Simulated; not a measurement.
```
Simulated STM of W2COS MXene, 2 layers, AA
1.0
     3.15922    0.00000    0.00000
    -1.57961    2.73596    0.00000
     0.00000    0.00000   29.58067
S W C O
2 4 2 2
Direct
  0.33333 0.66667 0.28735
  0.33333 0.66667 0.54529
  0.66667 0.33333 0.34321
  0.33333 0.66667 0.41706
  0.66667 0.33333 0.60089
  0.33333 0.66667 0.67505
  0.00000 0.00000 0.38114
  0.00000 0.00000 0.63896
  0.66667 0.33333 0.45484
  0.66667 0.33333 0.71265
# method: plane-wave DFT, PBE-D3(BJ), built-in PAW; Tersoff-Hamann images (and 1 further level or step)
# program: unnamed code
# settings of one run: cutoff 420 eV, 24×24×1 k-mesh, Fermi-Dirac occupations, smearing width 0.05 eV, surface W2COS MXene, 2 layers, AA, biases (-1.2, -2, -2.8, 1.2, 2, 2.8) V, heights (2.5, 4) Å
# cost: 4 runs, 6.8 min in all on 2 threads of Arm Neoverse V2, shared host (the runs of this entry)
# notes: The program’s warnings: xc potential rough in thin density. The main runs have no spin polarisation; a magnetic state could lie lower and would change these results. Spin-orbit coupling is left out, which matters for the bands of elements this heavy. The MXene’s terminations sit over the metal atoms of its far layer; the site over carbon or nitrogen, which some compounds prefer, was not run.
# work function: 5.77 eV
# filled states, sample bias -1.2 V, setpoint the mean density at 2.5 Å: corrugation 0.33 Å, highest over O
# filled states, sample bias -1.2 V, setpoint the mean density at 4 Å: corrugation 0.081 Å, highest over O
# filled states, sample bias -2 V, setpoint the mean density at 2.5 Å: corrugation 0.40 Å, highest over O
# filled states, sample bias -2 V, setpoint the mean density at 4 Å: corrugation 0.11 Å, highest over O
# filled states, sample bias -2.8 V, setpoint the mean density at 2.5 Å: corrugation 0.42 Å, highest over O
# filled states, sample bias -2.8 V, setpoint the mean density at 4 Å: corrugation 0.12 Å, highest over O
# empty states, sample bias +1.2 V, setpoint the mean density at 2.5 Å: corrugation 0.23 Å, highest over O
# empty states, sample bias +1.2 V, setpoint the mean density at 4 Å: corrugation 0.054 Å, highest over O
# empty states, sample bias +2 V, setpoint the mean density at 2.5 Å: corrugation 0.23 Å, highest over O
# empty states, sample bias +2 V, setpoint the mean density at 4 Å: corrugation 0.053 Å, highest over O
# empty states, sample bias +2.8 V, setpoint the mean density at 2.5 Å: corrugation 0.15 Å, highest over O
# empty states, sample bias +2.8 V, setpoint the mean density at 4 Å: corrugation 0.026 Å, highest over O
```

[Logs are printed without paths, hosts, clocks, repeated set-up lines and the standing remarks that a program may print on its own settings, such as how far it seeks lower states.]

[Hosts, paths, dates, database ids (printed as entryN), source tags and the programs' standing remarks are cut or masked in the printed files.]
